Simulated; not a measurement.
# Nb2CS2 MXene under W2COF MXene, AA': dipole of the cell against applied field, fitted and tested on a withheld row

System: Nb2CS2 MXene under W2COF MXene, AA', 2 S, 2 Nb, 2 C, 1 F, 2 W and 1 O in the cell. Cell as run: a = 3.171, b = 3.171, c = 30.651 Å, angles 90.0, 90.0, 120.0°, 10 atoms. From the study “Stack of Nb2CS2 MXene under W2COF MXene, upper layer turned by 180° in a perpendicular field”.

Method: plane-wave DFT, LDA, built-in PAW; response to a field along the normal, atoms held. The program's warnings: xc potential rough in thin density. There is no gap over 0.03 eV, with or without the field. The first relaxation ran with spin and lost its moment, and the later runs have none; other magnetic states were not tried. Spin-orbit coupling is left out, which matters for the bands of elements this heavy.

Results; the value marked ? is withheld:

```tsv
applied field (V/Å)	dipole of the cell (e·Å)
-0.05	?
0	-0.0032
0.05	0.0305
0.1	0.0643
0.2	0.1319
0.3	0.1996
```

Choose a law, fit it, and give the withheld dipole of the cell (applied field = -0.05 V/Å).

**Law.** In a weak field the induced dipole is proportional to the field, so the points should lie on a straight line whose intercept is the permanent dipole. In symbols, p = c0 + c1 F, with dipole of the cell in e·Å.

**Fit.** Least squares on 5 rows: the means are 0.13 for F and 0.08462 for the value; the sums about the means are Sxx = 0.058 and Sxy = 0.039212. So c1 = Sxy/Sxx = 0.676069 and c0 = 0.08462 − c1 × 0.13 = -0.003269.

```tsv
applied field (V/Å)	computed	fit	computed − fit
0	-0.0032	-0.00327	0.00007
0.05	0.0305	0.03053	-0.00003
0.1	0.0643	0.06434	-0.00004
0.2	0.1319	0.13194	-0.00004
0.3	0.1996	0.19955	0.00005
```

The slope, 0.676 e Å²/V, is the response of the cell; times 14.40 eV Å it is a polarisability volume α of 9.74 Å³. Over the cell's area of 8.709 Å², 4πα/A = 14 Å, which in a slab model is d (1 − 1/ε).

**Prediction.** At applied field = -0.05 V/Å the law predicts -0.03707 e·Å. The computed value is -0.0369 e·Å, 0.00017 above the prediction. The row lies beyond the fitted rows, so this is an extrapolation. The miss is 3.6 times the rms residual of the fit, 0.00005.

Wall times in the study that this comes from, which may hold more runs than are used here (LDA, Nb2W2C2S2OF, 10 atoms, k-mesh 18×18×1, cutoff 420 eV), all on 4 threads of Intel Xeon Platinum 8488C (Sapphire Rapids), shared host:

| run | runs | wall time |
| --- | --- | --- |
| SCF, bands and DOS | 2 | 47 to 50 s each |
| SCF and bands | 4 | 23 to 29 s each |

[Logs are printed without paths, hosts, clocks, repeated set-up lines and the standing remarks that a program may print on its own settings, such as how far it seeks lower states.]

[Hosts, paths, dates, database ids (printed as entryN), source tags and the programs' standing remarks are cut or masked in the printed files.]

[Maps of the electrostatic potential energy from the program leave out the sawtooth potential of an applied field or a dipole correction, so their vacuum need not be flat; planar profiles and work functions include it.]
